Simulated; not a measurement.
# Pd(111) / 4 layers Os(0001) / Pd(111): conductance against the span of the transmission's k-mesh

Wanted: the least effort in the span of the transmission's k-mesh that serves for the transmission of Pd(111) / 4 layers Os(0001) / Pd(111).

Program: an electronic-structure code. Level of theory: plane-wave DFT, PBE, PAW files; ballistic transport by layer matching (Landauer), zero bias. Results are calculated unless marked as measured.

## 1. Starting point

The cell holds 14 atoms: 10 Pd and 4 Os. Cell: a = 2.751 Å, b = 2.751 Å, c = 30.994 Å, α = 90.0°, β = 90.0°, γ = 120.0°. It derives from Pd and Os. Regions: lead, 10 atoms (10 Pd); films, 4 atoms (4 Os). The structure is stacked along c, and the current runs across the ab planes.

## 2. Rung 1

This rung of a ladder sets the span of the transmission's k-mesh to 10 Å, coarser than advised. Energies from -0.27 to 0.27 eV in steps of 0.036 eV cover the slope of the Fermi function at 300 K, so the program can form a conductance.

Contents of input.yaml:

```yaml
crystal:
  lattice:
    - [2.7505039575, 0.0, 0.0]
    - [-1.3752519787, 2.3820063004, 0.0]
    - [0.0, 0.0, 30.9944276057]
  atoms:
    - { symbol: Pd, position: [0.0, 0.0, 0.0362287232] }
    - { symbol: Pd, position: [0.3333333333, 0.6666666667, 0.1086861696] }
    - { symbol: Pd, position: [0.6666666667, 0.3333333333, 0.181143616] }
    - { symbol: Pd, position: [0.0, 0.0, 0.2536010624] }
    - { symbol: Os, position: [0.3333333333, 0.6666666667, 0.3242579776] }
    - { symbol: Os, position: [0.6666666667, 0.3333333333, 0.3931143616] }
    - { symbol: Os, position: [0.3333333333, 0.6666666667, 0.4619707456] }
    - { symbol: Os, position: [0.6666666667, 0.3333333333, 0.5308271296] }
    - { symbol: Pd, position: [0.0, 0.0, 0.6014840448] }
    - { symbol: Pd, position: [0.3333333333, 0.6666666667, 0.6739414912] }
    - { symbol: Pd, position: [0.6666666667, 0.3333333333, 0.7463989376] }
    - { symbol: Pd, position: [0.0, 0.0, 0.818856384] }
    - { symbol: Pd, position: [0.3333333333, 0.6666666667, 0.8913138304] }
    - { symbol: Pd, position: [0.6666666667, 0.3333333333, 0.9637712768] }
kpoints:
  mp_grid: { grid: [13, 13, 1] }
hamiltonian:
  xc: pbe
scf:
  occupations: { method: fermi_dirac, width: 0.1 }
output:
  transmission: { leads: [[0, 1]], kmesh: [6, 6], e_range: [-0.27, 0.27], de: 0.036 }
```

Started as:

```sh
dft run input.yaml --threads 4 --pin off --max-ram 8192MiB --backend cpu --events-out ev --progress --plain --runs-dir out
```

Numbers of over 12 decimals in the logs are rounded to 6 here.

Log:

```text
Engine: dft, aarch64-unknown-linux-gnu
Pseudopotentials: kind: paw
Pseudopotential: Pd, paw, valence charge 18, recommended cutoff 420 eV (normal), Pd.paw
Pseudopotential: Os, paw, valence charge 16, recommended cutoff 420 eV (normal), Os.paw
Functional definition: PBE
  parameter kappa = 0.804
  parameter beta = 0.066725
  exchange = pbe_x(kappa = kappa, mu = beta*pi^2/3)
  correlation = pbe_c(beta = beta)
Crystal: 14 atoms, lattice volume = 203.067 Å³
Basis set: ecut = 420 eV, 3961 PW (Γ)
Bands: 147, of which v1, the nominal top of the filled ones, is band 122 counted from 1 (121 counted from 0)
Symmetry: 12 space group operations
Space group: P-3m1 (ITA 164), of the structure as read, at distance tolerance 5.9e-5 Å
k-points: 21 of 169
Non-local potential: Pd, projectors of the file, l = 0: 2, l = 1: 2, l = 2: 2, l = 3: 1
Non-local potential: Os, projectors of the file, l = 0: 3, l = 1: 2, l = 2: 2, l = 3: 1
PAW form: soft (Blöchl's): semilocal exchange-correlation on the pseudo side does not see the compensation charge
PAW one-centre angular grid: Pd, 590 points (default); XC on 64 Gauss nodes
PAW one-centre angular grid: Os, 590 points (default); XC on 64 Gauss nodes
Initial density: superposition of atomic densities (neutral atoms: chi_scale 0, normalization atom), corrected by the library's trained network
Initial wavefunctions: pseudopotential atomic-orbital guess
Functional: x = pbe(κ = 0.804, μ = 0.219515), c = pbe(β = 0.066725)
SCF iter   1: F=—  HF=-115266.667077 eV  |F-HF|=—  |Δ(HF+E_count)|=         —  Δρ=1.71e-2  dr2=4.64e1  ethr=1.77e-3  ⟨swp⟩=5.4  Hψ=10734  notcnv=0  defer=114
preconditioner: auto → Kerker (q_TF=auto, 2.813 Å⁻¹)  [metal: Δε(μ)=0.009 eV  Ē_g=7.662 eV  σ=0.100 eV  W_gap=0.02  n_scr=80 (ndim 8)  ℏωp=29.9 eV  f_vac=0.000  D(μ)=21.63/eV (n_scr^D=252)]
SCF iter   2: F=—  HF=-115266.591853 eV  |F-HF|=—  |Δ(HF+E_count)|=   7.52e-2  Δρ=9.20e-3  dr2=1.95e1  ethr=1.77e-3  ⟨swp⟩=1.1  Hψ=3575  notcnv=0  defer=110
SCF iter   3: F=—  HF=-115266.518361 eV  |F-HF|=—  |Δ(HF+E_count)|=   7.35e-2  Δρ=2.41e-3  dr2=1.54e0  ethr=1.77e-3  ⟨swp⟩=1.0  Hψ=2928  notcnv=0  defer=110
SCF iter   4: F=—  HF=-115266.509547 eV  |F-HF|=—  |Δ(HF+E_count)|=   8.81e-3  Δρ=8.01e-4  dr2=4.48e-3  ethr=6.29e-4  ⟨swp⟩=1.1  Hψ=3574  notcnv=0  defer=117
SCF iter   5: F=—  HF=-115266.509290 eV  |F-HF|=—  |Δ(HF+E_count)|=   2.57e-4  Δρ=1.71e-4  dr2=8.46e-5  ethr=1.83e-6  ⟨swp⟩=1.4  Hψ=3083  notcnv=0  defer=117
SCF iter   6: F=—  HF=-115266.509694 eV  |F-HF|=—  |Δ(HF+E_count)|=   4.04e-4  Δρ=5.18e-5  dr2=8.56e-6  ethr=3.47e-8  ⟨swp⟩=2.0  Hψ=4028  notcnv=0  defer=117
SCF iter   7: F=—  HF=-115266.509694 eV  |F-HF|=—  |Δ(HF+E_count)|=   2.39e-7  Δρ=1.70e-5  dr2=2.77e-6  ethr=3.51e-9  ⟨swp⟩=2.0  Hψ=4745  notcnv=0  defer=117
SCF iter   8: F=—  HF=-115266.509694 eV  |F-HF|=—  |Δ(HF+E_count)|=   4.61e-8  Δρ=5.00e-6  dr2=4.90e-7  ethr=1.14e-9  ⟨swp⟩=1.0  Hψ=2928  notcnv=0  defer=117
SCF iter   9: F=—  HF=-115266.509694 eV  |F-HF|=—  |Δ(HF+E_count)|=   5.76e-9  Δρ=1.79e-6  dr2=1.57e-7  ethr=4.10e-11  ⟨swp⟩=8.0  Hψ=7775  notcnv=0
SCF iter  10: F=-115266.509694 eV  HF=-115266.509694 eV  |F-HF|=1.14e-8  |Δ(HF+E_count)|=   1.02e-9  Δρ=4.85e-7  dr2=1.15e-8  ethr=4.10e-11  ⟨swp⟩=1.3  Hψ=3177  notcnv=0
SCF 1 converged in 10 iterations: F = -115266.509694 eV  dr2 = 1.15e-8
  greatest PAW one-centre occupation: 1.000 electrons in one spin orbital (limit 2), on the Os atom at site 6 (counted from 0), in its partial waves of l = 0
transmission: 36 of 350 steps passed
transmission: 70 of 350 steps passed
[...]
transmission: 350 of 350 steps passed
SCF converged after 10 iterations
Free energy (F): -115266.509694 eV
Harris-Foulkes:  -115266.509694 eV  (|F-HF|=1.14e-8)
Internal energy: -115265.865339 eV  (E = F + TS)
E sigma→0 (E₀):  -115266.187517 eV
Entropy (-TS):   -0.644355 eV (-46.025 meV/atom)
Fermi energy:    21.646812 eV
--- Per-component energies (eV) ---
  E_band       = -1592.210356
  E_kinetic    = 7390.758777
  E_local      = -21385.106019  (includes V_loc(G=0)·N_el)
  E_nonlocal   = 2162.670021
  E_hartree    = 8814.261489
  E_xc         = -2757.308152
  E_vxc        = -3257.669405  (∫ρ·V_xc dr)
  E_paw        = -73548.976565  (= ΣΔE_a)
  E_vpaw       = -4131.388913  (= ΣTr[D̂ρ^β])
  E_aug_tail   = 0.001975  (compensation charges beyond the density's cutoff)
  E_ewald      = -35942.166867
  E_smearing   = -0.644355  (= −TS)
  E_closure    = 0.000000  (closes the sum)
  Σ components = -115266.509694   (vs F -115266.509694, Δ=0.00e0)
--- Band table (eV; the first three rows and the last of 21) ---
  k-point 0: bands = [... 118 lower, 20.3821, 20.5305, 20.5305, 20.6844, 20.6844, 20.8133, 20.8133, 21.0737, ... 21 higher]
  k-point 1: bands = [... 118 lower, 20.4663, 20.4862, 20.4991, 20.5801, 20.6406, 20.6731, 20.7565, 20.8334, ... 21 higher]
  k-point 2: bands = [... 118 lower, 20.3235, 20.4473, 20.4784, 20.6348, 20.6498, 20.8509, 20.8777, 20.8806, ... 21 higher]
  k-point 20: bands = [... 118 lower, 21.4544, 21.5196, 21.5888, 22.6999, 22.8149, 22.9282, 23.3036, 23.5788, ... 21 higher]
--- Transmission ---
  basis      : 55 plane waves across, 50 finite elements along
  points     : 7, standing for a mesh of 6 x 6
  filling    : by the input's occupations and mesh, since the crystals that have channels conduct as metals do. If one of these is a semiconductor, that mesh has misplaced its level
  energies   : 16 from -0.270000 to 0.270000 eV about the Fermi level, 0.036000 eV apart; the leads are filled to 0.000000 eV, and channels, transmission and decay are at 0.018000 eV
  crystal 0  : Pd1, at the sites [0, 1], period 2.2458 Å, over 22.46 Å; its Hamiltonian steps by up to 6.4 meV
    offset         : up to 0.0000 Å between an atom of the period and one for which it stands
    filled         : 41.4 meV over the level at which it is neutral
    channels       : 1.194444e0 a spin
    conductance    : 1.6527e15 S/m² at 300 K; may be off by some 0.0 % by where its bands' edges are placed, 26.3 % from the k-mesh, 15.2 % from the distance to neutral
    slowest decay  : 0.2028 /Å at (0.3333, 0.3333)
  junction   : crystal 0 to crystal 0, -1.55 to 27.20 Å
    transmission   : 5.014570e-1 a spin
    conductance    : 6.4449e14 S/m² at 300 K (4.8698e14 on every other point, 6.3654e14 on every other energy)
    error estimate : 1.2 % from the energy spacing and 0.0 % from band edges of the leads and from resonances (wavevectors taken as independent; lower de), 66.3 % from the k-mesh, 4.5 % from the steps of its leads' Hamiltonians or their offsets (lay more layers), 10.2 % from the distance to neutral
    resistance     : 9.4652e-4 Ω µm² beyond half of each lead's own
```

Run time: 18 s. Hardware: 4 threads of Arm Neoverse V1, shared host; peak memory 1.1 GiB; 65 s of CPU time.

The run finished; it serves as a test, and its numbers are not taken as the result.

## 3. Rung 2

This rung of a ladder sets the span of the transmission's k-mesh to 20 Å, coarser than advised.

input.yaml, as its differences from that of step 2:

```diff
@@ -27,2 +27,6 @@
 output:
-  transmission: { leads: [[0, 1]], kmesh: [6, 6], e_range: [-0.27, 0.27], de: 0.036 }
+  transmission:
+    leads: [[0, 1]]
+    kmesh: [10, 10]
+    e_range: [-0.27, 0.27]
+    de: 0.036
```

Log:

```text
[...]
Crystal: 14 atoms, lattice volume = 203.067 Å³
Basis set: ecut = 420 eV, 3961 PW (Γ)
Bands: 147, of which v1, the nominal top of the filled ones, is band 122 counted from 1 (121 counted from 0)
Symmetry: 12 space group operations
[...]
k-points: 21 of 169
[...]
SCF iter   1: F=—  HF=-115266.667077 eV  |F-HF|=—  |Δ(HF+E_count)|=         —  Δρ=1.71e-2  dr2=4.64e1  ethr=1.77e-3  ⟨swp⟩=5.4  Hψ=10734  notcnv=0  defer=114
[...]
SCF iter  10: F=-115266.509694 eV  HF=-115266.509694 eV  |F-HF|=1.14e-8  |Δ(HF+E_count)|=   1.02e-9  Δρ=4.85e-7  dr2=1.15e-8  ethr=4.10e-11  ⟨swp⟩=1.3  Hψ=3177  notcnv=0
SCF 1 converged in 10 iterations: F = -115266.509694 eV  dr2 = 1.15e-8
[...]
transmission: 70 of 700 steps passed
transmission: 140 of 700 steps passed
[...]
transmission: 700 of 700 steps passed
SCF converged after 10 iterations
Free energy (F): -115266.509694 eV
[...]
Internal energy: -115265.865339 eV  (E = F + TS)
E sigma→0 (E₀):  -115266.187517 eV
Entropy (-TS):   -0.644355 eV (-46.025 meV/atom)
Fermi energy:    21.646812 eV
[...]
--- Band table (eV; the first three rows and the last of 21) ---
  k-point 0: bands = [... 118 lower, 20.3821, 20.5305, 20.5305, 20.6844, 20.6844, 20.8133, 20.8133, 21.0737, ... 21 higher]
  k-point 1: bands = [... 118 lower, 20.4663, 20.4862, 20.4991, 20.5801, 20.6406, 20.6731, 20.7565, 20.8334, ... 21 higher]
  k-point 2: bands = [... 118 lower, 20.3235, 20.4473, 20.4784, 20.6348, 20.6498, 20.8509, 20.8777, 20.8806, ... 21 higher]
  k-point 20: bands = [... 118 lower, 21.4544, 21.5196, 21.5888, 22.6999, 22.8149, 22.9282, 23.3036, 23.5788, ... 21 higher]
--- Transmission ---
  basis      : 55 plane waves across, 50 finite elements along
  points     : 14, standing for a mesh of 10 x 10
[...]
filled         : 33.0 meV over the level at which it is neutral
    channels       : 1.210000e0 a spin
[...]
junction   : crystal 0 to crystal 0, -1.55 to 27.20 Å
    transmission   : 3.933599e-1 a spin
[...]
resistance     : 1.3968e-3 Ω µm² beyond half of each lead's own
```

Wall time 24 s (4 threads); peak memory 1.1 GiB; 86 s of CPU time.

The run finished; it serves as a test, and its numbers are not taken as the result.

## 4. Rung 3

This rung of a ladder sets the span of the transmission's k-mesh to 35 Å.

input.yaml, as its differences from that of step 3:

```diff
@@ -29,3 +29,3 @@
     leads: [[0, 1]]
-    kmesh: [10, 10]
+    kmesh: [16, 16]
     e_range: [-0.27, 0.27]
```

Log:

```text
[...]
Crystal: 14 atoms, lattice volume = 203.067 Å³
Basis set: ecut = 420 eV, 3961 PW (Γ)
Bands: 147, of which v1, the nominal top of the filled ones, is band 122 counted from 1 (121 counted from 0)
Symmetry: 12 space group operations
[...]
k-points: 21 of 169
[...]
SCF iter   1: F=—  HF=-115266.667077 eV  |F-HF|=—  |Δ(HF+E_count)|=         —  Δρ=1.71e-2  dr2=4.64e1  ethr=1.77e-3  ⟨swp⟩=5.4  Hψ=10734  notcnv=0  defer=114
[...]
SCF iter  10: F=-115266.509694 eV  HF=-115266.509694 eV  |F-HF|=1.14e-8  |Δ(HF+E_count)|=   1.02e-9  Δρ=4.85e-7  dr2=1.15e-8  ethr=4.10e-11  ⟨swp⟩=1.3  Hψ=3177  notcnv=0
SCF 1 converged in 10 iterations: F = -115266.509694 eV  dr2 = 1.15e-8
[...]
transmission: 150 of 1500 steps passed
transmission: 300 of 1500 steps passed
[...]
transmission: 1500 of 1500 steps passed
SCF converged after 10 iterations
Free energy (F): -115266.509694 eV
[...]
Internal energy: -115265.865339 eV  (E = F + TS)
E sigma→0 (E₀):  -115266.187517 eV
Entropy (-TS):   -0.644355 eV (-46.025 meV/atom)
Fermi energy:    21.646812 eV
[...]
--- Band table (eV; the first three rows and the last of 21) ---
  k-point 0: bands = [... 118 lower, 20.3821, 20.5305, 20.5305, 20.6844, 20.6844, 20.8133, 20.8133, 21.0737, ... 21 higher]
  k-point 1: bands = [... 118 lower, 20.4663, 20.4862, 20.4991, 20.5801, 20.6406, 20.6731, 20.7565, 20.8334, ... 21 higher]
  k-point 2: bands = [... 118 lower, 20.3235, 20.4473, 20.4784, 20.6348, 20.6498, 20.8509, 20.8777, 20.8806, ... 21 higher]
  k-point 20: bands = [... 118 lower, 21.4544, 21.5196, 21.5888, 22.6999, 22.8149, 22.9282, 23.3036, 23.5788, ... 21 higher]
--- Transmission ---
  basis      : 55 plane waves across, 50 finite elements along
  points     : 30, standing for a mesh of 16 x 16
[...]
filled         : 33.5 meV over the level at which it is neutral
    channels       : 1.175781e0 a spin
[...]
slowest decay  : 0.0945 /Å at (0.3750, 0.2500)
  junction   : crystal 0 to crystal 0, -1.55 to 27.20 Å
    transmission   : 4.570455e-1 a spin
[...]
resistance     : 1.1194e-3 Ω µm² beyond half of each lead's own
```

It took 41 s on 4 threads; peak memory 1.1 GiB.

Numbers from this step:

| Quantity | Value |
| --- | --- |
| free energy | -115266.5097 eV |
| energy at zero smearing | -115266.1875 eV |
| Fermi energy | 21.65 eV |
| cell area | 6.552 Å² |
| step of the lead's potential | 6.4 meV |
| ballistic conductance of the lead | 1.51e15 S/m² |
| estimated errors of the lead's conductance | 0, 7.4, 12.4 % (band edges, k-mesh, distance from neutral) |
| lead conductance per cell | 1.278 G₀ |
| conductance of the junction | 5.61e14 S/m² |
| junction conductance per cell | 0.4748 G₀ |
| estimated errors of the junction's conductance | 0.3, 9.8, 17.4, 7.4, 3.3 % (energy step, band edges, k-mesh, leads' steps, distance from neutral) |
| area resistance that the stack adds (contact term taken off, spin by spin) | 1.119 fΩ m² |

Per spin. Table of transmission, zone mean by energy, zero at the Fermi level:

```csv
energy (eV),"transmission, zone mean"
-0.270,0.669
-0.234,0.629
-0.198,0.577
-0.162,0.584
-0.126,0.560
-0.090,0.534
-0.054,0.500
-0.018,0.476
0.018,0.457
0.054,0.504
0.090,0.430
0.126,0.331
0.162,0.274
0.198,0.242
0.234,0.232
0.270,0.186
```

The lead's potential steps by 6.4 meV from period to period, small in itself. The program estimates the junction's conductance to 17 % from the k-mesh, 3.3 % from the leads' distance from neutral and 7.4 % from their steps.

## 5. Rung 4

This rung of a ladder sets the span of the transmission's k-mesh to 60 Å.

input.yaml, as its differences from that of step 4:

```diff
@@ -29,3 +29,3 @@
     leads: [[0, 1]]
-    kmesh: [16, 16]
+    kmesh: [26, 26]
     e_range: [-0.27, 0.27]
```

Log:

```text
[...]
Crystal: 14 atoms, lattice volume = 203.067 Å³
Basis set: ecut = 420 eV, 3961 PW (Γ)
Bands: 147, of which v1, the nominal top of the filled ones, is band 122 counted from 1 (121 counted from 0)
Symmetry: 12 space group operations
[...]
k-points: 21 of 169
[...]
--- Transmission ---
  basis      : 55 plane waves across, 50 finite elements along
  points     : 70, standing for a mesh of 26 x 26
[...]
filled         : 43.7 meV over the level at which it is neutral
    channels       : 1.190828e0 a spin
[...]
slowest decay  : 0.0663 /Å at (0.3462, 0.2692)
  junction   : crystal 0 to crystal 0, -1.55 to 27.20 Å
    transmission   : 4.643642e-1 a spin
[...]
resistance     : 1.1454e-3 Ω µm² beyond half of each lead's own
[key lines of the parts left out:]
SCF converged after 10 iterations
Free energy (F): -115266.509694 eV
Fermi energy:    21.646812 eV
```

Wall time 76 s (4 threads); peak memory 1.1 GiB.

Numbers from this step:

```
ballistic conductance of the lead                                          : 1.53e15 S/m²
estimated errors of the lead's conductance                                 : 0, 2.7, 16 % (band edges, k-mesh, distance from neutral)
lead conductance per cell                                                  : 1.298 G₀
conductance of the junction                                                : 5.56e14 S/m²
junction conductance per cell                                              : 0.4706 G₀
estimated errors of the junction's conductance                             : 0.4, 0.9, 5.9, 7.8, 4.2 % (energy step, band edges, k-mesh, leads' steps, distance from neutral)
area resistance that the stack adds (contact term taken off, spin by spin) : 1.145 fΩ m²
```

Per spin. Table of transmission, zone mean by energy, zero at the Fermi level:

```csv
energy (eV),"transmission, zone mean"
-0.270,0.618
-0.234,0.618
-0.198,0.589
-0.162,0.523
-0.126,0.510
-0.090,0.492
-0.054,0.492
-0.018,0.503
0.018,0.464
0.054,0.420
0.090,0.385
0.126,0.317
0.162,0.290
0.198,0.252
0.234,0.190
0.270,0.181
```

The conductance of the junction is 5.6e14 S/m², 0.89 % under the 5.6e14 S/m² of the last finished run, within the error estimates, leads' steps apart, of 17 and 5.9 %.

(Continued in part 2 of 2.)

[Logs are printed without paths, hosts, clocks, repeated set-up lines and the standing remarks that a program may print on its own settings, such as how far it seeks lower states.]

[Hosts, paths, dates, database ids (printed as entryN), source tags and the programs' standing remarks are cut or masked in the printed files.]
